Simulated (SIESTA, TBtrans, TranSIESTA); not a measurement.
# Transport through BN in line between two Al chains (relaxed at zero bias, lead layers held), part 5 of 5

Aim: the current through BN in line between two Al chains (relaxed at zero bias, lead layers held) as the bias grows, with the potential solved under bias. The current runs along the third cell vector; the first and last atoms are layers of the leads.

SIESTA 5.4.2, TranSIESTA 5.4.2 and TBtrans 5.4.2; PBEsol, numerical atomic orbitals (DZP), PseudoDojo norm-conserving files converted to PSML; Green functions with half-infinite leads (the session's first sound run).

So far, transmission at the Fermi level: step 5 (transmission at zero bias) 1.12; step 7 (bias -0.3 V) 1.19. Also open channels of the lead: step 5 2.00.

## Step 9: Transmission and current under bias, bias -0.6 V

This step: PBEsol, numerical atomic orbitals (DZP), PseudoDojo norm-conserving files converted to PSML; open system by non-equilibrium Green functions (TBtrans 5.4.2).

TBT.fdf

```
TS.Voltage -0.6 eV
%block TBT.k
  1 0 0 0.0
  0 1 0 0.0
  0 0 1 0.0
%endblock TBT.k
%block TBT.Contour.line
  from -2.0125 eV to 2.0125 eV
  delta 0.025 eV
  method mid-rule
%endblock TBT.Contour.line
TBT.T.Bulk true
TBT.DOS.Gf true
TBT.T.Eig 3
TBT.Elecs.Eta 0.0001 eV
TBT.DOS.A true
TBT.Current.Orb true
%include DEV.fdf
```

Launch:

```console
> OMP_NUM_THREADS=1 mpirun -n 4 tbtrans TBT.fdf > main.tbt-0.6.out
```

Output:

```text
[set-up: chosen lines alone; mixer, timer, moment and ruler lines and repeats of a warning are left out throughout]
                           *  WELCOME TO TBtrans  *
reinit: Reading from file TBT.fdf
reinit: System Label: DEV
tbt: Number of transport k-points = 1
tbt: Electronic temperature (reference)             =  300.0000 K
tbt: Voltage                                        =   -0.6000 Volts
tbt:           >> Electrodes <<
tbt: >> Left
tbt:   Chemical shift                               =   -0.300000 eV
tbt:   Electronic temperature                       =  300.000000 K
[...]
tbt:   Electronic temperature                       =  300.000000 K
tbt:   Electrode self-energy imaginary Eta          =  0.1000E-03 eV
ts:              >> TBtrans contour <<
 Left principal cell is perfect!
 Right principal cell is perfect!
Region (6): [A]-device
  [ 5 -- 10 ]
  [ 1 -- 4 ]
  [ 5 -- 9 ]
  [ 11 -- 14 ]
  [ 6 -- 10 ]
Region (2): [TRI] device region
tbt: [memory] sum of electrode and sparse: 821.305 kB
tbt: Estimated file size of DEV.TBT.nc: 3.599 MB
[...]
Currents (ensure entire Fermi function window):
Left -> Right, V [V] / I [A]: -.600000     V / -.725081E-05 A
Left -> Right, V [V] / P [W]: -.600000     V / -.316596E-05 W
```

The job ended after 1.2 s (4 MPI ranks of Arm Neoverse V2, shared host; peak memory 0.2 GiB).

One spin; bias -0.6 V; set to 0 where a lead has no channel. The transmission by energy, zero at the mean Fermi level:

energy (eV), transmission and a bar:
```
   -2.000       0.02 
   -1.900       0.02 
   -1.800       0.01 
   -1.700       0.01 
   -1.600       0.01 
   -1.500       0.00 
   -1.400       0.00 
   -1.300       0.00 
   -1.200       0.00 
   -1.100       0.00 
   -1.000       0.00 
   -0.900       0.00 
   -0.800       0.00 
   -0.700       0.00 
   -0.600       0.00 
   -0.500       0.00 
   -0.400       0.00 
   -0.300       0.00 
   -0.200       0.00 
   -0.100       0.00 
    0.000       0.42 ########
    0.100       0.52 ##########
    0.200       0.57 ###########
    0.300       0.62 ############
    0.400       0.67 #############
    0.500       0.72 ##############
    0.600       0.78 ###############
    0.700       0.84 ################
    0.800       0.90 #################
    0.900       0.96 ###################
    1.000       1.03 ####################
    1.100       1.10 #####################
    1.200       1.16 ######################
    1.300       1.33 ##########################
    1.400       1.38 ###########################
    1.500       1.43 ###########################
    1.600       1.47 ############################
    1.700       1.50 #############################
    1.800       1.52 #############################
    1.900       1.55 ##############################
    2.000       1.56 ##############################
```

The current is -14.5 μA for both spins, so I/V is 0.312 G0. TBtrans prints one spin, half of that. It rests on the potential of the step before, which overshoots the leads' levels, so it shares that doubt. By hand: Landauer's sum over the window from -0.3 to 0.3 eV: T at five even points is 0, 0, 0.419, 0.547, 0.621, Simpson's rule gives a mean of 0.304, and I ≈ 77.48 µS × 0.304 × -0.6 V = -14.1 μA, with sharp Fermi edges.

## Step 10: The open system under bias, bias -0.9 V

This step: PBEsol, numerical atomic orbitals (DZP), PseudoDojo norm-conserving files converted to PSML; open system by non-equilibrium Green functions (TranSIESTA 5.4.2).

The bias moves on to -0.9 V from the last converged density.

DEV.fdf

```
SystemLabel DEV
NumberOfAtoms 14
NumberOfSpecies 3
%block ChemicalSpeciesLabel
  1 13 Al
  2 5 B
  3 7 N
%endblock ChemicalSpeciesLabel
LatticeConstant 1.0 Ang
%block LatticeVectors
  9.000000 0.000000 0.000000
  0.000000 9.000000 0.000000
  0.000000 0.000000 31.347600
%endblock LatticeVectors
AtomicCoordinatesFormat Ang
%block AtomicCoordinatesAndAtomicSpecies
  4.500000 4.500000 1.200000 1
  4.500000 4.500000 3.600000 1
  4.500000 4.500000 6.000000 1
  4.500000 4.500000 8.400000 1
  4.500000 4.500000 10.768242 1
  4.500000 4.500000 13.127304 1
  4.500000 4.500000 15.149644 2
  4.500000 4.500000 16.448469 3
  4.500000 4.500000 18.195044 1
  4.500000 4.500000 20.585397 1
  4.500000 4.500000 22.947600 1
  4.500000 4.500000 25.347600 1
  4.500000 4.500000 27.747600 1
  4.500000 4.500000 30.147600 1
%endblock AtomicCoordinatesAndAtomicSpecies
XC.Functional GGA
XC.Authors PBEsol
PAO.BasisSize DZP
PAO.EnergyShift 0.01 Ry
PAO.SplitNorm 0.15
Mesh.Cutoff 300 Ry
ElectronicTemperature 300 K
Spin non-polarized
MaxSCFIterations 120
SCF.MustConverge true
SCF.DM.Tolerance 0.002
SCF.H.Tolerance 0.03 eV
TS.SCF.DM.Tolerance 0.0001
TS.SCF.H.Tolerance 3.675e-04 Ry
SCF.Mixer.Method Pulay
SCF.Mixer.Weight 0.1
SCF.Mixer.History 4
WriteMullikenPop 1
%block kgrid.MonkhorstPack
  1 0 0 0.0
  0 1 0 0.0
  0 0 5 0.0
%endblock kgrid.MonkhorstPack
%block TS.Elecs
  Left
  Right
%endblock TS.Elecs
%block TS.Elec.Left
  HS ELEC.TSHS
  DM-init bulk
  chemical-potential Left
  semi-inf-direction -A3
  electrode-position 1
  bulk true
  Eta 0.0001 eV
  Out-of-core true
  tbt.Out-of-core false
%endblock TS.Elec.Left
%block TS.Elec.Right
  HS ELEC.TSHS
  DM-init bulk
  chemical-potential Right
  semi-inf-direction +A3
  electrode-position end -1
  bulk true
  Eta 0.0001 eV
  Out-of-core true
  tbt.Out-of-core false
%endblock TS.Elec.Right
%block TS.ChemPots
  Left
  Right
%endblock TS.ChemPots
%block TS.ChemPot.Left
  mu V/2
  contour.eq
    begin
      C-Left
      T-Left
    end
%endblock TS.ChemPot.Left
%block TS.Contour.C-Left
  part circle
  from -40.0 eV + V/2 to -10 kT + V/2
  points 25
  method g-legendre
%endblock TS.Contour.C-Left
%block TS.Contour.T-Left
  part tail
  from prev to inf
  points 10
  method g-fermi
%endblock TS.Contour.T-Left
%block TS.ChemPot.Right
  mu -V/2
  contour.eq
    begin
      C-Right
      T-Right
    end
%endblock TS.ChemPot.Right
%block TS.Contour.C-Right
  part circle
  from -40.0 eV - V/2 to -10 kT - V/2
  points 25
  method g-legendre
%endblock TS.Contour.C-Right
%block TS.Contour.T-Right
  part tail
  from prev to inf
  points 10
  method g-fermi
%endblock TS.Contour.T-Right
TS.Elecs.Neglect.Principal true
TS.Contours.Eq.Pole 2.5 eV
%block TS.Contours.nEq
  neq
%endblock TS.Contours.nEq
%block TS.Contour.nEq.neq
  part line
  from -|V|/2 - 5 kT to |V|/2 + 5 kT
  delta 0.02 eV
  method mid-rule
%endblock TS.Contour.nEq.neq
SaveElectrostaticPotential true
DM.UseSaveDM true
SolutionMethod transiesta
TS.Voltage -0.9 eV
TS.SCF.dQ.Converge false
TS.Contours.nEq.Eta 0.005 eV
```

Launch:

```console
> OMP_NUM_THREADS=1 mpirun -n 4 siesta DEV.fdf > main.scf-0.9.out
```

Output:

```text
[...]
initatomlists: Number of atoms, orbitals, and projectors:     14   182   232
siesta: k-grid: Number of k-points = 3
ts: Voltage                                         =   -0.9000 Volts
Attempting to read DM, EDM from TSDE file... Succeeded...
InitMesh: MESH = 96 x 96 x 360 = 3317760
[...]
iscf     Eharris(eV)        E_KS(eV)     FreeEng(eV)     dDmax    Ef(eV) dHmax(eV)
[...]
ts-scf:   14    -1343.513977    -1343.532024    -1343.532024  0.001377 -4.036035  0.017400
ts-q:    18.958    10.722     1.298    10.722     0.933 -0.890E-01
[...]
ts-q:    18.957    10.722     1.297    10.722     0.933 -0.900E-01
ts-scf:   17    -1343.524016    -1343.524664    -1343.524664  0.000044 -4.036035  0.000977
[...]
SCF Convergence by DM+H criterion
max |DM_out - DM_in|         :     0.0000437561
max |H_out - H_in|      (eV) :     0.0009774023
     Q(TS) - Q(dev)          :    -0.0899845225
SCF cycle converged after 17 iterations
Total charge                  [Q]  :     43.91002
Excess charge                [dQ]  : -8.99845E-02
siesta:         Total =   -1089.320737
siesta:         Fermi =      -4.036035
dhscf: Vacuum level (max, mean) =    0.357503   -0.336894 eV
Job completed
```

The job ended after 21 s (4 MPI ranks; peak memory 1.3 GiB).

Electrostatic, mean over the points within 1.5 Å of the atoms' projections. The potential energy less that at 0 V, bias -0.9 V by z:

```
z (Å)  potential energy less that at 0 V, bias -0.9 V (eV)
    0                                               -0.449
    2                                               -0.391
    4                                               -0.363
    6                                               -0.374
    8                                               -0.445
   10                                               -0.472
   12                                               -0.475
   14                                               -0.349
   16                                               -0.285
   18                                               -0.139
   20                                               -0.708
   22                                              -0.0739
   24                                                0.271
   26                                                0.200
   28                                                0.299
   30                                                0.398
```

The open region is not held to a fixed charge; it ends 0.09 electron under neutrality, which can shift levels. The potential overshoots the leads' levels inside the junction.

## Step 11: Side by side

Results by setting:

```
bias (V)  excess charge of the open region (e)
    -0.9                                 -0.09
    -0.6                               -0.0574
    -0.3                               0.00741
```

The runs together. Potential energy less that at 0 V against z:

```
z (Å)  -0.9 (eV)  -0.6 (eV)  -0.3 (eV)
    0     -0.449     -0.300     -0.150
    1     -0.417     -0.277     -0.145
    2     -0.391     -0.258     -0.139
    3     -0.373     -0.245     -0.135
    4     -0.363     -0.238     -0.130
    5     -0.363     -0.237     -0.127
    6     -0.374     -0.244     -0.126
    7     -0.403     -0.264     -0.130
    8     -0.445     -0.295     -0.143
    9     -0.456     -0.302     -0.147
   10     -0.472     -0.309     -0.116
   11     -0.486     -0.318    -0.0963
   12     -0.475     -0.316     -0.117
   13     -0.449     -0.300     -0.135
   14     -0.349     -0.214    -0.0965
   15     -0.284     -0.150    -0.0419
   16     -0.285     -0.141   -0.00613
   17     -0.242     -0.110    0.00383
   18     -0.139   -0.00833     0.0755
   19     -0.316     -0.100      0.115
   20     -0.708     -0.377     0.0882
   21     -0.707     -0.438     0.0844
   22    -0.0739    -0.0180      0.123
   23      0.320      0.211      0.142
   24      0.271      0.159      0.128
   25      0.186      0.109      0.120
   26      0.200      0.122      0.121
   27      0.245      0.156      0.126
   28      0.299      0.194      0.132
   29      0.351      0.230      0.137
   30      0.398      0.264      0.143
   31      0.440      0.293      0.149
```

## Step 12: Transmission and current under bias, bias -0.9 V

This step: PBEsol, numerical atomic orbitals (DZP), PseudoDojo norm-conserving files converted to PSML; open system by non-equilibrium Green functions (TBtrans 5.4.2).

Edit TBT.fdf of step 9 so:

```diff
@@ -1,2 +1,2 @@
-TS.Voltage -0.6 eV
+TS.Voltage -0.9 eV
 %block TBT.k
```

Launch:

```console
> OMP_NUM_THREADS=1 mpirun -n 4 tbtrans TBT.fdf > main.tbt-0.9.out
```

Output:

```text
[set-up: chosen lines alone; mixer, timer, moment and ruler lines and repeats of a warning are left out throughout]
                           *  WELCOME TO TBtrans  *
reinit: Reading from file TBT.fdf
reinit: System Label: DEV
tbt: Number of transport k-points = 1
tbt: Electronic temperature (reference)             =  300.0000 K
tbt: Voltage                                        =   -0.9000 Volts
tbt:           >> Electrodes <<
tbt: >> Left
tbt:   Chemical shift                               =   -0.450000 eV
tbt:   Electronic temperature                       =  300.000000 K
[...]
tbt:   Electronic temperature                       =  300.000000 K
tbt:   Electrode self-energy imaginary Eta          =  0.1000E-03 eV
ts:              >> TBtrans contour <<
 Left principal cell is perfect!
 Right principal cell is perfect!
Region (6): [A]-device
  [ 5 -- 10 ]
  [ 1 -- 4 ]
  [ 5 -- 9 ]
  [ 11 -- 14 ]
  [ 6 -- 10 ]
Region (2): [TRI] device region
tbt: [memory] sum of electrode and sparse: 821.305 kB
tbt: Estimated file size of DEV.TBT.nc: 3.599 MB
[...]
Currents (ensure entire Fermi function window):
Left -> Right, V [V] / I [A]: -.900000     V / -.611098E-05 A
Left -> Right, V [V] / P [W]: -.900000     V / -.459233E-05 W
```

It took 1.2 s on 4 MPI ranks; peak memory 0.2 GiB.

One spin; bias -0.9 V; set to 0 where a lead has no channel. Transmission against energy, zero at the mean Fermi level:

```
energy (eV)  transmission
     -2.000        0.0146
     -1.800       0.00837
     -1.600             0
     -1.400             0
     -1.200             0
     -1.000             0
     -0.800        4.4e-6
     -0.600             0
     -0.400             0
     -0.200             0
      0.000             0
      0.200         0.363
      0.400         0.573
      0.600         0.763
      0.800         0.953
      1.000          1.13
      1.200          1.29
      1.400          1.45
      1.600          1.55
      1.800          1.59
      2.000          1.60
```

The current is -12.2 μA for both spins, so I/V is 0.175 G0. TBtrans prints one spin, half of that. It rests on the potential of the step before, which overshoots the leads' levels, so it shares that doubt.

## Step 13: Comparing the runs

The runs compared:

```
bias (V)  current (A, both spins)
    -0.9                 -1.22e-5
    -0.6                 -1.45e-5
    -0.3                 -2.79e-5
```

The runs together. Transmission against energy, zero at the mean Fermi level:

```
energy (eV)     -0.9     -0.6     -0.3
     -2.000   0.0146   0.0193   0.0255
     -1.800  0.00837   0.0138   0.0199
     -1.600        0  0.00610   0.0133
     -1.400        0        0  0.00166
     -1.200        0        0        0
     -1.000        0        0        0
     -0.800   4.4e-6        0        0
     -0.600        0        0        0
     -0.400        0        0        0
     -0.200        0        0     1.42
      0.000        0    0.419     1.19
      0.200    0.363    0.573     1.07
      0.400    0.573    0.670     1.01
      0.600    0.763    0.777    0.997
      0.800    0.953    0.900     1.01
      1.000     1.13     1.03     1.04
      1.200     1.29     1.16     1.30
      1.400     1.45     1.38     1.32
      1.600     1.55     1.47     1.36
      1.800     1.59     1.52     1.42
      2.000     1.60     1.56     1.46
```

## Step 14: Current against voltage

This step: PBEsol, numerical atomic orbitals (DZP), PseudoDojo norm-conserving files converted to PSML; open system by non-equilibrium Green functions (SIESTA post-processed).

The currents of all voltages are gathered, beside the estimate that a fixed zero-bias T(E) would give.

Table of current through one cell, both spins by bias:

```
bias (V)  self-consistent (μA)  from the zero-bias transmission (μA)
   0.000                     0                                     0
  -0.300                 -27.9                                 -25.8
  -0.600                 -14.5                                 -50.0
  -0.900                 -12.2                                 -66.1
```

## Step 15: Results

| Quantity | Value |
| --- | --- |
| conductance, first run | 1.12 G₀ |
| largest force component left on a free atom in the relaxation shown, at its settings | 0.0359 eV/Å |
| current at -0.9 V, first run | -12.2 μA |

What this shows: The junction conducts 1.12 G0 at zero bias and carries -12.2 μA at -0.9 V. The junction passes 56 % of what the lead's channels allow. At -0.9 V the self-consistent current is 0.18 times what the zero-bias transmission gives. The current falls with rising bias somewhere in the sweep (negative differential resistance); finite bands of thin leads often cause that. Under bias the potential overshoots the leads' levels inside the junction. The leads are evenly spaced chains of single atoms, an idealisation: real ones can dimerise or buckle, and some carry moments. Of the session's 19 records, 8 are not shown: repeated electrode runs and relaxations, cycles of the same form as earlier ones, some side tests of settings, or summaries that rest on unsound runs.

[Logs are printed without paths, hosts, clocks, repeated set-up lines and the standing remarks that a program may print on its own settings, such as how far it seeks lower states.]

[Hosts, paths, dates, database ids (printed as entryN), source tags and the programs' standing remarks are cut or masked in the printed files.]

[The hand estimate by Mott's formula is printed only where it lies within 25 % of the full integral.]
